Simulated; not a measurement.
# Simulated STM of Fe(100)-(2x1)-Ce surface alloy, part 2 of 2

Wanted: filled- and empty-state images of Fe(100)-(2x1)-Ce surface alloy.

Plane-wave DFT, PBE-D3(BJ), built-in PAW (the session's first sound run).

So far, work function, upper face (eV): step 2 (relaxation) 2.98.

In doubt: a part-filled 4f shell, where there is one, can sit in one of many states, so energies may not be the lowest and differences between runs may mislead.

## 3. Images and spectra (continued)

Band density in the ca plane at fractional y = 0.000, with atoms of Fe and Ce within 0.2 Å of it.

Ten steps, logarithmic in the rise over the least value, from '0' (0.0 Å⁻³) to '9' (1.4 Å⁻³), each cell a mean:
```
00124775211268862113787421100000000000000000
00113443111234442112344221100000000000000000
00011111101111111011222211100000000000000000
00011111000111111111111221100000000000000000
00011211111111111111112332100000000000000000
00113443111234442111125543100000000000000000
00124785211258862111358864200000000000000000
00125885211269962112368874200000000000000000
00124664211257752111246753100000000000000000
00012222111122221111113432100000000000000000
00011111100111111111112222100000000000000000
00011111100111111111111211100000000000000000
00012222111122221111232221100000000000000000
00124664211257752113565321100000000000000000
00125885211169961114797421100000000000000000
```
Columns run along c (16.0 Å, from fractional 0.27 to 0.93 of the cell), rows up along a (5.7 Å). Atoms in or near the plane, at fractional coordinates: Fe at (0.35, 0.00), Fe at (0.35, 0.50), Fe at (0.47, 0.00), Fe at (0.47, 0.50), Fe at (0.58, 0.00), Ce at (0.61, 0.50).

By hand: a state at energy E under a flat barrier decays with κ = 0.512 √(barrier in eV) Å⁻¹. For the window at +0.2 V the mean barrier is 2.97 − (+0.10) = 2.87 eV, so κ = 0.87 Å⁻¹ for states at the zone centre; the fit gives 0.89 Å⁻¹. It is larger, as for states with momentum along the surface, which decay faster.

Over the biases and setpoints the corrugation runs from 0.019 to 0.88 Å.

## 4. The same run with other settings

A run with a changed input: it repeats the earlier run that gave the images with kpoints.mp_grid.grid from [10, 20, 1] to [3, 5, 1]; its output block differs too.

File input.yaml:

```yaml
crystal:
  lattice:
    - [5.74, 0.0, 0.0]
    - [0.0, 2.87, 0.0]
    - [0.0, 0.0, 24.192]
  atoms:
    - { symbol: Fe, position: [0.0, 0.0, 0.3513558201], spin: 2.5 }
    - { symbol: Fe, position: [0.5, 0.0, 0.3513558201], spin: 2.5 }
    - { symbol: Fe, position: [0.25, 0.5, 0.4106729497], spin: 2.5 }
    - { symbol: Fe, position: [0.75, 0.5, 0.4106729497], spin: 2.5 }
    - { symbol: Fe, position: [0.0, 0.0, 0.4712374665], spin: 2.5 }
    - { symbol: Fe, position: [0.5, 0.0, 0.4715166255], spin: 2.5 }
    - { symbol: Fe, position: [0.2480457662, 0.5, 0.5285076528], spin: 2.5 }
    - { symbol: Fe, position: [0.7519542338, 0.5, 0.5285076528], spin: 2.5 }
    - { symbol: Fe, position: [0.0, 0.0, 0.5839475033], spin: 2.5 }
    - { symbol: Ce, position: [0.5, 0.0, 0.6076712613] }
magnetization:
  spin_polarized: true
kpoints:
  mp_grid: { grid: [3, 5, 1] }
hamiltonian:
  xc: pbe
  dispersion: d3bj
scf:
  occupations: { method: fermi_dirac, width: 0.05 }
  convergence: { dr2_threshold: 1.0e-09 }
  n_extra_bands: 22
efield:
  axis: 3
  dipole_correction: true
  ramp_position: 0.97
  ramp_width: 0.06
output:
  band_densities: [{ e_range: [-0.7, 0] }, { e_range: [0, 0.7] }]
  write_potential: true
  write_density: true
  volumetric_format: npy
```

Command:

```sh
dft run input.yaml --threads 4 --pin off --max-ram 6144MiB --backend cpu --events-out ev --progress --plain --runs-dir out
```

Wall time 85 s (4 threads of Arm Neoverse V1, shared host); peak memory 1.3 GiB.

| quantity | this run | earlier run | difference |
| --- | --- | --- | --- |
| work function, upper face (eV) | 2.980 | 2.970 | 0.011 |
| work function, lower face (eV) | 3.875 | 3.832 | 0.043 |
| dipole along the normal (e·Å) | 0.08146 | 0.07855 | 0.0029 |
| total moment (μB) | 21.40 | 21.16 | 0.24 |
| decay constant at -0.7 V (Å⁻¹) | 0.8624 | 0.8845 | -0.022 |
| corrugation at -0.7 V, setpoint from 3 Å (Å) | 0.1007 | 0.1446 | -0.044 |
| corrugation at -0.7 V, setpoint from 3 Å, polarised tip (Å) | 0.1482 | 0.1098 | 0.038 |
| decay constant at +0.7 V (Å⁻¹) | 0.7916 | 0.7887 | 0.0029 |
| corrugation at +0.7 V, setpoint from 3 Å (Å) | 0.4757 | 0.5107 | -0.035 |

What moves beyond 0.01 in its unit (for the dipole 0.5 % and 5e-5 e·Å, for corrugations under 0.1 Å a tenth of their size): total moment (+0.24 μB), dipole along the normal (+0.00291 e·Å), corrugation at -0.7 V, setpoint from 3 Å (-0.0439 Å), work function, lower face (+0.0427 eV) and corrugation at -0.7 V, setpoint from 3 Å, polarised tip (+0.0384 Å), among others.

The change shows in the results, which are not taken further.

## 5. The same run with other settings

Another changed input: it repeats the earlier run that gave the images with kpoints.mp_grid.grid from [10, 20, 1] to [7, 13, 1] and total_charge to 1; its output block differs too.

input.yaml: that of step 4 with these lines changed.

```diff
@@ -19,3 +19,3 @@
 kpoints:
-  mp_grid: { grid: [3, 5, 1] }
+  mp_grid: { grid: [7, 13, 1] }
 hamiltonian:
@@ -37 +37,2 @@
   volumetric_format: npy
+total_charge: 1
```

The job ended after 0.03 s (4 threads; peak memory 0.032 GiB).

The input was rejected at the start.

The program's message: “Error: efield: with total_charge ≠ 0 without external_charges — the saw-weighted dipole of a charged cell depends on the ramp position (the isolated-slab reference a dipole correction restores does no …”

## 6. What came out

```
work function                                                       : 2.97 eV
filled states, sample bias -0.2 V, setpoint the mean density at 3 Å : corrugation 0.55 Å, highest over Fe
filled states, sample bias -0.2 V, setpoint the mean density at 5 Å : corrugation 0.15 Å, highest 1.4 Å off the nearest upper atom (Fe)
filled states, sample bias -0.7 V, setpoint the mean density at 3 Å : corrugation 0.14 Å, highest over Fe
filled states, sample bias -0.7 V, setpoint the mean density at 5 Å : corrugation 0.039 Å, highest 1.5 Å off the nearest upper atom (Fe)
filled states, sample bias -1.5 V, setpoint the mean density at 3 Å : corrugation 0.10 Å, highest 1.4 Å off the nearest upper atom (Ce)
filled states, sample bias -1.5 V, setpoint the mean density at 5 Å : corrugation 0.019 Å, highest over Fe
empty states, sample bias +0.2 V, setpoint the mean density at 3 Å  : corrugation 0.56 Å, highest 1.4 Å off the nearest upper atom (Fe)
empty states, sample bias +0.2 V, setpoint the mean density at 5 Å  : corrugation 0.36 Å, highest 1.4 Å off the nearest upper atom (Fe)
empty states, sample bias +0.7 V, setpoint the mean density at 3 Å  : corrugation 0.51 Å, highest 1.4 Å off the nearest upper atom (Ce)
empty states, sample bias +0.7 V, setpoint the mean density at 5 Å  : corrugation 0.18 Å, highest 1.4 Å off the nearest upper atom (Ce)
empty states, sample bias +1.5 V, setpoint the mean density at 3 Å  : corrugation 0.88 Å, highest 1.4 Å off the nearest upper atom (Ce)
empty states, sample bias +1.5 V, setpoint the mean density at 5 Å  : corrugation 0.45 Å, highest 1.4 Å off the nearest upper atom (Ce)
```

**Reading.** The bright spots lie over Fe or, by bias and height, over a site between the upper atoms in the filled states and over a site between the upper atoms in the empty states, with corrugations from 0.019 to 0.88 Å. Between 3 and 5 Å the density falls as exp(−2κz) with κ from 0.71 to 0.92 Å⁻¹, so the current drops by a factor of 4.1 to 6.3 per ångström. A spin-polarised tip changes the corrugation; over all biases run the largest change is from 0.55 to 0.41 Å. The Tersoff-Hamann model takes an s-wave tip and leaves out forces between tip and sample. The in-plane cell was held at the value typed in, not relaxed. The magnetic order is the one reached from the typed start; other orders were not compared. Spin-orbit coupling is left out, which matters for the bands of elements this heavy. The program flags that a lower electronic or magnetic state may exist in some of these runs, so differences between them are in doubt.

[Logs are printed without paths, hosts, clocks, repeated set-up lines and the standing remarks that a program may print on its own settings, such as how far it seeks lower states.]

[Hosts, paths, dates, database ids (printed as entryN), source tags and the programs' standing remarks are cut or masked in the printed files.]
